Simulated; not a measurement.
# NiSe2 (1T sheet): Hubbard U and Hund's J by constrained RPA

How strongly is the local Coulomb interaction screened in NiSe2 (1T sheet)?

Main program and level: unnamed code; non-magnetic LDA, then constrained RPA, plane waves, PAW.

**1. The starting structure**

The cell holds 3 atoms: 1 Ni and 2 Se. Cell: a = 3.450 Å, b = 3.450 Å, c = 29.782 Å, α = 90.0°, β = 90.0°, γ = 120.0°. Vacuum lies along c.

The structure was relaxed with LDA. The structure was generated from a model, not taken from a measurement. The runs that relaxed it are not among those shown. The program's search for lower electronic states was switched off, so nothing shows that the state found is the lowest. The default PAW set here is soft_2. Its files were made with PBE. The Coulomb interaction is cut off across the vacuum.

**2. LDA bands and orbital weights**

This step: DFT, LDA, plane waves, PAW.

input.yaml reads:

```yaml
crystal:
  lattice:
    - [0.0, 2.43948904, 2.43948904]
    - [2.43948904, -2.43948904, 0.0]
    - [17.19467229, 17.19467229, -17.19467229]
  atoms:
    - { symbol: Ni, position: [0.0, 0.0, 0.3188334172] }
    - { symbol: Se, position: [0.3333333333, 0.6666666667, 0.359680255] }
    - { symbol: Se, position: [0.6666666667, 0.3333333333, 0.2779865794] }
  periodic: [true, true, false]
kpoints:
  mp_grid: { grid: [12, 12, 1] }
  band_path:
    path:
      - [0.0, 0.0, 0.0]
      - [0.5, 0.0, 0.0]
      - [0.33333333, 0.33333333, 0.0]
      - [0.0, 0.0, 0.0]
    npoints: 10
hamiltonian:
  xc: lda
scf:
  occupations: { method: gaussian, width: 0.08 }
  n_extra_bands: 19
  max_iter: 150
  lower_state_search: "off"
output:
  eigenvalues: true
  forces: true
  stress: true
  fatbands: true
  write_density: true
  write_potential: true
  elf: true
  volumetric_format: npy
```

The run is started by

```console
$ dft run input.yaml --threads 4 --pin off --max-ram 14745MiB --backend cpu --events-out ev --progress --plain --runs-dir out
```

Numbers of over 12 decimals in the logs are rounded to 6 here.

The program printed:

```text
scf.n_extra_bands = 19 over 25 filled bands (N_el = 50.0): the run solves 44 bands
Engine: dft, aarch64-unknown-linux-gnu
Pseudopotentials: kind: paw
Pseudopotential: Ni, paw, valence charge 18, recommended cutoff 420 eV (normal), Ni.paw
Pseudopotential: Se, paw, valence charge 16, recommended cutoff 420 eV (normal), Se.paw
Functional definition: SPW92
  exchange = slater_x
  correlation = pw_c
Crystal: 3 atoms, lattice volume = 306.982 Å³
Basis set: ecut = 420 eV, 5943 PW (Γ)
Bands: 44, of which v1, the nominal top of the filled ones, is band 25 counted from 1 (24 counted from 0)
Symmetry: 12 space group operations
Space group: P-3m1 (ITA 164), of the structure as read, at distance tolerance 6.7e-5 Å
k-points: 19 of 144
Non-local potential: Ni, projectors of the file, l = 0: 3, l = 1: 2, l = 2: 3, l = 3: 1
Non-local potential: Se, projectors of the file, l = 0: 2, l = 1: 2, l = 2: 3, l = 3: 1
PAW form: soft (Blöchl's): semilocal exchange-correlation on the pseudo side does not see the compensation charge
PAW frozen core: Ni, regenerated for the run's functional, and the local potential with it (the file was generated under x = pbe(κ = 0.804, μ = 0.219515), c = pbe(β = 0.066725))
PAW frozen core: Se, regenerated for the run's functional, and the local potential with it (the file was generated under x = pbe(κ = 0.804, μ = 0.219515), c = pbe(β = 0.066725))
PAW one-centre angular grid: Ni, 590 points (default); XC on 64 Gauss nodes
PAW one-centre angular grid: Se, 590 points (default); XC on 64 Gauss nodes
Initial density: superposition of atomic densities (neutral atoms: chi_scale 0, normalization atom), corrected by the library's trained network
Initial wavefunctions: pseudopotential atomic-orbital guess
Functional: x = slater, c = lda
SCF iter   1: F=—  HF=-16540.556780 eV  |F-HF|=—  |Δ(HF+E_count)|=         —  Δρ=7.25e-3  dr2=8.60e-2  ethr=1.77e-3  ⟨swp⟩=10.5  Hψ=5269  notcnv=0  defer=153
preconditioner: auto → LDOS  [insulator: Δε(μ)=0.162 eV  Ē_g=13.318 eV  σ=0.080 eV  W_gap=0.83  n_scr=18 (ndim 8)  ℏωp=9.9 eV  f_vac=0.794  D(μ)=0.25/eV (n_scr^D=2)  ε∞_Penn≈1.6  β→1.0]
SCF iter   2: F=—  HF=-16540.588438 eV  |F-HF|=—  |Δ(HF+E_count)|=   3.17e-2  Δρ=1.53e-2  dr2=4.65e-1  ethr=1.72e-4  ⟨swp⟩=3.9  Hψ=1890  notcnv=0  defer=239
SCF iter   3: F=—  HF=-16540.539521 eV  |F-HF|=—  |Δ(HF+E_count)|=   4.89e-2  Δρ=2.11e-3  dr2=1.03e-2  ethr=1.72e-4  ⟨swp⟩=3.3  Hψ=1411  notcnv=0  defer=239
SCF iter   4: F=—  HF=-16540.538547 eV  |F-HF|=—  |Δ(HF+E_count)|=   9.73e-4  Δρ=2.78e-4  dr2=1.81e-4  ethr=2.06e-5  ⟨swp⟩=2.6  Hψ=1282  notcnv=0  defer=249
SCF iter   5: F=—  HF=-16540.538452 eV  |F-HF|=—  |Δ(HF+E_count)|=   9.55e-5  Δρ=6.44e-5  dr2=1.67e-5  ethr=3.61e-7  ⟨swp⟩=4.2  Hψ=1470  notcnv=0  defer=249
SCF iter   6: F=—  HF=-16540.538372 eV  |F-HF|=—  |Δ(HF+E_count)|=   8.02e-5  Δρ=7.85e-6  dr2=3.93e-7  ethr=3.34e-8  ⟨swp⟩=2.6  Hψ=808  notcnv=0  defer=249
SCF iter   7: F=—  HF=-16540.538372 eV  |F-HF|=—  |Δ(HF+E_count)|=   6.53e-7  Δρ=8.35e-6  dr2=1.42e-7  ethr=2.00e-10  ⟨swp⟩=31.4  Hψ=10235  notcnv=0
SCF iter   8: F=-16540.538372 eV  HF=-16540.538372 eV  |F-HF|=4.54e-9  |Δ(HF+E_count)|=   2.33e-8  Δρ=2.16e-6  dr2=9.15e-9  ethr=2.00e-10  ⟨swp⟩=15.3  Hψ=5869  notcnv=0
SCF 1 converged in 8 iterations: F = -16540.538372 eV  dr2 = 9.15e-9
  greatest PAW one-centre occupation: 1.001 electrons in one spin orbital (limit 2), on the Ni atom at site 0 (counted from 0), in its partial waves of l = 1
NSCF: frozen V_eff on 31 k-points
WARN: The output density's exchange-correlation potential varies sharply where the density is thin. Do not read a vacuum level from v_tot or v_xc, or from such a field of the output density. On a cell that repeats whose density bears no net charge and no dipole along the vacuum's axis use v_es (v_loc + v_h of the components); under efield.dipole_correction with no amplitude use v_es + v_field, which holds any externa [...]
SCF converged after 8 iterations
Free energy (F): -16540.538372 eV
Harris-Foulkes:  -16540.538372 eV  (|F-HF|=4.54e-9)
Internal energy: -16540.536671 eV  (E = F + TS)
E sigma→0 (E₀):  -16540.537522 eV
Entropy (-TS):   -0.001701 eV (-0.567 meV/atom)
Fermi energy:    -5.075633 eV
--- Per-component energies (eV) ---
  E_band       = -1926.800491
  E_kinetic    = 523.286256
  E_local      = -144972.751877  (includes V_loc(G=0)·N_el)
  E_nonlocal   = -540.334162
  E_hartree    = 71733.823221
  E_xc         = -292.654780
  E_vxc        = -307.643011  (∫ρ·V_xc dr)
  E_paw        = -5216.162348  (= ΣΔE_a)
  E_vpaw       = -96.993012  (= ΣTr[D̂ρ^β])
  E_aug_tail   = -0.000745  (compensation charges beyond the density's cutoff)
  E_ewald      = 62219.388919
  E_core_change = 4.868845  (= ΣΔE_core)
  E_smearing   = -0.001701  (= −TS)
  E_closure    = -0.000000  (closes the sum)
  Σ components = -16540.538372   (vs F -16540.538372, Δ=0.00e0)
--- Forces (eV/Å), atoms counted from 1 ---
  atom   1  Ni     0.00000000     0.00000000     0.00000000
  atom   2  Se     0.00431796     0.00431796    -0.00431796
  atom   3  Se    -0.00431796    -0.00431796     0.00431796
  max |Σ_I F_I| component: 0.00e0 eV/Å
--- 2D stress c σ (N/m, compression-positive) ---
       -0.022344       0.011172      -0.011172
        0.011172      -0.022344      -0.011172
       -0.011172      -0.011172      -0.022344
  P = ½ c Tr σ = -0.0335 N/m
--- Band table (eV; the first three rows and the last of 19) ---
  k-point 0: bands = [... 21 lower, -6.9103, -6.1973, -5.0939, -5.0939, -3.4330, -3.4330, -0.8022 (-0.8027°), -0.4688 (-0.4714°), ... 15 higher]
  k-point 1: bands = [... 21 lower, -6.9951, -6.0563, -5.5190, -5.2263, -3.8840, -3.4802, -0.6331 (-0.6337°), -0.3359 (-0.3390°), ... 15 higher]
  k-point 2: bands = [... 21 lower, -7.2616, -6.2256, -5.6940, -5.5969, -4.7495, -3.5627, -0.2610 (-0.2617°), -0.0494 (-0.0516°), ... 15 higher]
  k-point 18: bands = [... 21 lower, -8.4623, -7.6738, -6.9260, -6.9260, -4.6676, -4.6676, 0.8946, 2.5631, ... 15 higher]
  ° read free of the cell's end (the report's vacuum.weakly_bound_levels)
  °? not known for the slab's own: over its row's bound_up_to_ev there, or no deeper under its free states than its continued_xc_part_ev in size
```

Run time: 8.6 s. Hardware: 4 threads of Arm Neoverse V2, shared host; peak memory 0.72 GiB; 33 s of CPU time.

Numbers from this step:

```yaml
filled_bands: 25
gap: 0.08467 eV
valence_top_at: Γ
conduction_bottom_at: k = (0.250, 0.250, 0.000)
least_direct_gap: 0.6605 eV
```

The gap is indirect, with the least direct gap 0.58 eV higher.

The electronic bands at the labelled points (eV, zero at the Fermi level):

```csv
point,band 22,band 23,band 24,band 25,band 26,band 27,band 28,band 29
Γ,-1.83,-1.12,-0.02,-0.02,1.64,1.64,4.27,4.61
halfway,-2.41,-1.60,-1.04,-0.86,0.14,1.46,5.03,5.45
M,-2.53,-2.50,-2.26,-2.24,0.90,1.41,4.26,6.01
halfway,-2.79,-2.52,-1.99,-1.82,0.51,0.84,5.42,7.10
K,-3.39,-2.60,-1.85,-1.85,0.41,0.41,5.97,7.64
halfway,-2.43,-1.70,-1.67,-0.66,0.41,0.74,5.55,5.68
Γ,-1.83,-1.12,-0.02,-0.02,1.64,1.64,4.27,4.61
```

Of the projections kept (Ni 3d, Se 4p), the largest for each band there; the rest of the weight can lie on other orbitals:

```csv
point,band 22,band 23,band 24,band 25,band 26,band 27,band 28,band 29
Γ,Ni 3d 0.74,Se 4p 0.97,Se 4p 0.97,Se 4p 0.97,Se 4p 0.73,Se 4p 0.73,Se 4p 0.02,-
M,Ni 3d 0.93,Ni 3d 0.99,Ni 3d 0.86,Se 4p 0.97,Se 4p 0.65,Se 4p 0.74,Se 4p 0.18,Se 4p 0.01
K,Se 4p 0.97,Ni 3d 0.98,Ni 3d 0.74,Ni 3d 0.74,Se 4p 0.67,Se 4p 0.67,Se 4p 0.17,Se 4p 0.02
Γ,Ni 3d 0.74,Se 4p 0.97,Se 4p 0.97,Se 4p 0.97,Se 4p 0.73,Se 4p 0.73,Se 4p 0.02,-
```

Valence density in the ca plane at fractional y = 0.000, with atoms of Ni within 0.2 Å of it. It is the smooth field of the valence electrons, not physical close to the nuclei.

Ten steps, logarithmic in the rise over the least value, from '0' (0 e/Å³) to '9' (41 e/Å³), each cell a mean:
```
00000000000000000000014886200000000000000000
00000000000000000000012342100000000000000000
00000000000000000000111111110000000000000000
00000000000000000001111101111000000000000000
00000000000000000001111101111000000000000000
00000000000000000001111111111000000000000000
00000000000000000000011221110000000000000000
00000000000000000000013664100000000000000000
00000000000000000000015997200000000000000000
```
Columns run along c (16.0 Å, from fractional 0.03 to 0.57 of the cell), rows up along a (3.4 Å). Atoms in or near the plane, at fractional coordinates: Ni at (0.32, 0.00).

ELF in the ca plane at fractional y = 0.000, with atoms of Ni within 0.2 Å of it. It is the smooth field of the valence electrons, not physical close to the nuclei.

Ten even steps from '0' (0.00) to '9' (0.70), each cell a mean:
```
00000000000000000001223674222100000000000000
00000000000000000123442332344210000000000000
00000000000000002467875324788752100000000000
00000000000000024799997436899985210000000000
00000000000000025899997436899986310000000000
00000000000000013689986335899864200000000000
00000000000000001245663223566431000000000000
00000000000000000012323453232100000000000000
00000000000000000001224785321000000000000000
```
Columns run along c (16.0 Å, from fractional 0.03 to 0.57 of the cell), rows up along a (3.4 Å). Atoms in or near the plane, at fractional coordinates: Ni at (0.32, 0.00).

**3. Constrained RPA: Ni t2g + anion p, bands v9 to v1, 6×6×1 mesh, medium accuracy**

Constrained RPA screens the interaction with every transition except those inside the target bands, which a later many-body model would treat itself.

This step: constrained RPA on LDA, plane waves, PAW.

input.yaml, the sections that differ from step 2:

```yaml
kpoints:
  mp_grid: { grid: [12, 12, 1] }
output:
  crpa:
    kmesh: [6, 6, 1]
    target_bands: [v9, v1]
    projections:
      - { species: Ni, l: d, shell: 3, orbitals: [dxz, dyz, dxy] }
      - { species: Se, l: p, shell: 4 }
  local_orbitals:
    kmesh: [12, 12, 1]
    orbitals:
      - { species: Ni, l: d, shell: 3, orbitals: [dxz, dyz, dxy] }
      - { species: Se, l: p, shell: 4 }
    window: { bands: [v9, v1] }
    seedname: lo
# crystal, hamiltonian, scf: as in step 2
```

The program printed:

```text
[...]
Crystal: 3 atoms, lattice volume = 306.982 Å³
Basis set: ecut = 420 eV, 5943 PW (Γ)
Bands: 44, of which v1, the nominal top of the filled ones, is band 25 counted from 1 (24 counted from 0)
Symmetry: 12 space group operations
[...]
k-points: 19 of 144
[...]
SCF iter   1: F=—  HF=-16540.556698 eV  |F-HF|=—  |Δ(HF+E_count)|=         —  Δρ=7.25e-3  dr2=8.60e-2  ethr=1.77e-3  ⟨swp⟩=10.5  Hψ=5269  notcnv=0  defer=153
[...]
SCF iter   8: F=-16540.538372 eV  HF=-16540.538372 eV  |F-HF|=6.88e-9  |Δ(HF+E_count)|=   2.38e-8  Δρ=2.36e-6  dr2=1.11e-8  ethr=2.00e-10  ⟨swp⟩=6.4  Hψ=2671  notcnv=0
SCF 1 converged in 8 iterations: F = -16540.538372 eV  dr2 = 1.11e-8
[...]
NSCF: frozen V_eff on 22 k-points
[...]
cRPA screening: q 1/36
cRPA screening: q 2/36
cRPA screening: q 6/36 (q-point 3)
cRPA screening: q 10/36 (q-point 4)
cRPA screening: q 12/36 (q-point 8)
cRPA screening: q 14/36 (q-point 9)
cRPA screening: q 18/36 (q-point 10)
cRPA screening: q 22/36 (q-point 11)
cRPA screening: q 26/36 (q-point 12)
cRPA screening: q 28/36 (q-point 15)
cRPA screening: q 30/36 (q-point 16)
cRPA screening: q 34/36 (q-point 17)
cRPA screening: q 36/36 (q-point 22)
SCF converged after 8 iterations
Free energy (F): -16540.538372 eV
[...]
Internal energy: -16540.536671 eV  (E = F + TS)
E sigma→0 (E₀):  -16540.537522 eV
Entropy (-TS):   -0.001701 eV (-0.567 meV/atom)
Fermi energy:    -5.075628 eV
[...]
--- Band table (eV; the first three rows and the last of 19) ---
  k-point 0: bands = [... 21 lower, -6.9103, -6.1973, -5.0939, -5.0939, -3.4330, -3.4330, -0.8022, -0.4688, ... 15 higher]
  k-point 1: bands = [... 21 lower, -6.9951, -6.0563, -5.5190, -5.2263, -3.8840, -3.4802, -0.6331, -0.3359, ... 15 higher]
  k-point 2: bands = [... 21 lower, -7.2616, -6.2256, -5.6940, -5.5969, -4.7495, -3.5627, -0.2610, -0.0494, ... 15 higher]
  k-point 18: bands = [... 21 lower, -8.4623, -7.6738, -6.9260, -6.9260, -4.6676, -4.6676, 0.8946, 2.5631, ... 15 higher]
  the weakly bound empty levels are not read free of the cell's end (no_gap_told)
--- cRPA (band scheme, projected local orbitals): target bands 17..25 (1-based), 9 Wannier function(s), 6×6×1 mesh, 50 bands' worth read of 55 solved, ecut_chi 136.0 eV, v(q+G=0) probe_charge, pair densities all_electron ---
  χ-basis size per q: N_G = 1095..1143
  window electrons = 18.0000, filled by tetrahedron_uncorrected; constrained ε̄⁻¹(q = 0, 0) head = 0.304872; min gauge Gram eig = 0.2230
  Kanamori averages over each shell's own Wannier functions (sites counted from 0, functions from 1):
  Each shell's averages of U are screened by what lies outside the whole window alone: parameters of one model of all the shells.
    Site 0, 3D, 3 of 5 d orbitals (Wannier functions 1, 2, 3; wannier90's mr 2, 3, 5):
      screened: U = 3.0914 eV, U' = 1.7874 eV, J = 0.6510 eV
      screened, to within: U = 7.4e-3 eV, U' = 7.4e-3 eV, J = 1.2e-3 eV
      bare: V = 24.1722 eV, V' = 22.3935 eV, J = 0.8842 eV
    Site 1, 4P, 3 of 3 p orbitals (Wannier functions 4, 5, 6; wannier90's mr 1, 2, 3):
      screened: U = 1.7323 eV, U' = 0.9681 eV, J = 0.2139 eV
      screened, to within: U = 2.4e-3 eV, U' = 2.4e-3 eV, J = 3.8e-4 eV
      bare: V = 10.4041 eV, V' = 8.1294 eV, J = 0.3906 eV
    Site 2, 4P, 3 of 3 p orbitals (Wannier functions 7, 8, 9; wannier90's mr 1, 2, 3):
      screened: U = 1.7323 eV, U' = 0.9681 eV, J = 0.2139 eV
      screened, to within: U = 2.4e-3 eV, U' = 2.4e-3 eV, J = 3.8e-4 eV
      bare: V = 10.4041 eV, V' = 8.1294 eV, J = 0.3906 eV
  Hermiticity witness max|P − P†| over intra, direct and exchange elements: 2.84e-14 eV (screened), 1.12e-16 eV (bare)
  Reality witness max|Im| over intra, direct and exchange elements: 2.32e-12 eV (screened), 1.29e-11 eV (bare)
```

Elapsed: 10 min, on 4 threads; peak memory 2 GiB; 40 min of CPU time.

This step gave:

- U: 3.091 eV
- U prime (inter-orbital): 1.787 eV
- J: 0.6510 eV
- bare V: 24.17 eV
- bare J: 0.8842 eV
- stated bound on U: 0.007313 eV
- U over bare V: 0.1279
- electrons in the window: 18
- head of the constrained inverse dielectric matrix: 0.3049
- least eigenvalue of the projection's overlap: 0.2230
- target functions: 9
- bands in the sums: 50
- r.m.s. miss of the model bands: 0.01043 eV
- width of the target bands: 6.772 eV
- weight of the projected orbitals in the window: 0.9513

On the Ni t2g shell, screening brings the on-site interaction from 24.2 eV down to U = 3.09 eV.

Kanamori averages over each shell's functions. Crpa shells, by row:

```csv
site,element,shell,orbitals,U (eV),U' (eV),J (eV),bare V (eV),bare V' (eV),bare J (eV),bound on U (eV)
1,Ni,3D,3,3.091,1.787,0.651,24.17,22.39,0.8842,0.007313
2,Se,4P,3,1.732,0.9681,0.2139,10.4,8.129,0.3906,0.002336
3,Se,4P,3,1.732,0.9681,0.2139,10.4,8.129,0.3906,0.002336
```

Density-density elements U_iijj, eV. U matrix, by row:

```csv
orbital,Ni1 dxz,Ni1 dyz,Ni1 dxy,Se2 pz,Se2 px,Se2 py,Se3 pz,Se3 px,Se3 py
Ni1 dxz,3.091,1.787,1.787,0.509,1.028,0.487,1.028,0.509,0.487
Ni1 dyz,1.787,3.091,1.787,0.452,0.82,0.452,1.028,0.487,0.509
Ni1 dxy,1.787,1.787,3.091,0.487,1.028,0.509,0.82,0.452,0.452
Se2 pz,0.509,0.452,0.487,1.732,0.968,0.968,0.446,0.596,0.393
Se2 px,1.028,0.82,1.028,0.968,1.732,0.968,0.596,0.446,0.393
Se2 py,0.487,0.452,0.509,0.968,0.968,1.732,0.393,0.393,0.339
Se3 pz,1.028,1.028,0.82,0.446,0.596,0.393,1.732,0.968,0.968
Se3 px,0.509,0.487,0.452,0.596,0.446,0.393,0.968,1.732,0.968
Se3 py,0.487,0.509,0.452,0.393,0.393,0.339,0.968,0.968,1.732
```

Exchange elements U_ijji, eV. J matrix, by row:

```csv
orbital,Ni1 dxz,Ni1 dyz,Ni1 dxy,Se2 pz,Se2 px,Se2 py,Se3 pz,Se3 px,Se3 py
Ni1 dxz,-,0.651,0.651,0.017,0.186,0.006,0.186,0.017,0.006
Ni1 dyz,0.651,-,0.651,0.003,0.212,0.003,0.186,0.006,0.017
Ni1 dxy,0.651,0.651,-,0.006,0.186,0.017,0.212,0.003,0.003
Se2 pz,0.017,0.003,0.006,-,0.214,0.214,0.016,0.087,0.006
Se2 px,0.186,0.212,0.186,0.214,-,0.214,0.087,0.016,0.006
Se2 py,0.006,0.003,0.017,0.214,0.214,-,0.006,0.006,0.001
Se3 pz,0.186,0.186,0.212,0.016,0.087,0.006,-,0.214,0.214
Se3 px,0.017,0.006,0.003,0.087,0.016,0.006,0.214,-,0.214
Se3 py,0.006,0.017,0.003,0.006,0.006,0.001,0.214,0.214,-
```

Projected local orbitals of the target window. Electronic bands along the path, in eV, zero at the Fermi level; # counts the bands kept:

```csv
point,#6,#7,#8,#9
Γ,-1.83,-1.12,-0.02,-0.02
halfway,-2.41,-1.60,-1.04,-0.86
M,-2.53,-2.50,-2.26,-2.24
halfway,-2.79,-2.52,-1.99,-1.82
K,-3.39,-2.60,-1.85,-1.85
halfway,-2.43,-1.70,-1.67,-0.66
Γ,-1.83,-1.12,-0.02,-0.02
```

The same for Kohn-Sham, solved directly:

```csv
point,#6,#7,#8,#9
Γ,-1.83,-1.12,-0.02,-0.02
M,-2.53,-2.50,-2.26,-2.24
K,-3.39,-2.60,-1.85,-1.85
Γ,-1.83,-1.12,-0.02,-0.02
```

The first set of electronic bands as a text plot (rows in eV):

```
   -0.2 |*****                                               ****
   -0.4 |   ****                                      *******
   -0.7 |     ******                                **   ****
   -1.0 |*******  **                              **     ********
   -1.3 |       **  **                         ***    ***
   -1.6 |         **  **                     **     **
   -1.9 |*****      ********    *************     **         ****
   -2.1 |     **      ****  *******          *******     ****
   -2.4 |       *********************        ************
   -2.7 |***              ********** **********              ****
   -3.0 |   **************     *    **     **            *******
   -3.3 |     **                **    *****           *****
   -3.5 |       **                *************     *****
   -3.8 |               ********    ****   *********
   -4.1 |         ******************              ****
   -4.4 |     **********           *              *********
   -4.7 |*****                      *          ***         ******
   -5.0 |     **********             *       **     *******
   -5.2 |     ******    ****************   **     **  *****
   -5.5 |*****                        ****************     ******
   -5.8 |           **                         ***
   -6.1 |             **              *********
   -6.4 |               **          **
   -6.6 |                 **********
         Γ                   M           K                      Γ
```

Onsite levels, by row:

```csv
orbital,level less Fermi level (eV)
Ni1 dxz,-2.699
Ni1 dyz,-2.699
Ni1 dxy,-2.699
Se2 pz,-3.656
Se2 px,-3.656
Se2 py,-3.656
Se3 pz,-3.656
Se3 px,-3.656
Se3 py,-3.656
```

Largest distinct elements between sites. Hoppings, by row:

```csv
from,to,cell,distance (Å),t (eV)
Se3 pz,Se2 pz,-1 -1 0,4.668,0.9003
Se2 py,Ni1 dxy,0 0 0,2.334,-0.5076
Se3 py,Se2 py,1 0 0,3.144,0.4109
Se2 py,Se2 py,1 0 0,3.45,0.324
Se3 px,Se2 py,1 0 0,3.144,0.3144
Se3 pz,Se3 px,1 1 0,3.45,0.2918
Se3 pz,Se2 pz,-2 -1 0,7.583,0.1383
Se3 pz,Ni1 dyz,0 0 0,2.334,0.1332
Ni1 dxz,Ni1 dxz,-1 -1 0,3.45,-0.1124
Ni1 dxz,Se3 px,-2 -2 0,5.408,0.1088
Se3 py,Se2 py,0 0 0,3.144,-0.1014
Se2 px,Se2 pz,1 0 0,3.45,0.0669
```

(Continued in part 2 of 2.)

[Paths, hosts, dates, memory and timing lines, banners, echoed tables and standing remarks are left out of the program output.]

[Logs are printed without paths, hosts, clocks, repeated set-up lines and the standing remarks that a program may print on its own settings, such as how far it seeks lower states.]

[Runs of the session that timed out or met a known fault of the program may be left out.]

[Hosts, paths, dates, database ids (printed as entryN), source tags and the programs' standing remarks are cut or masked in the printed files.]
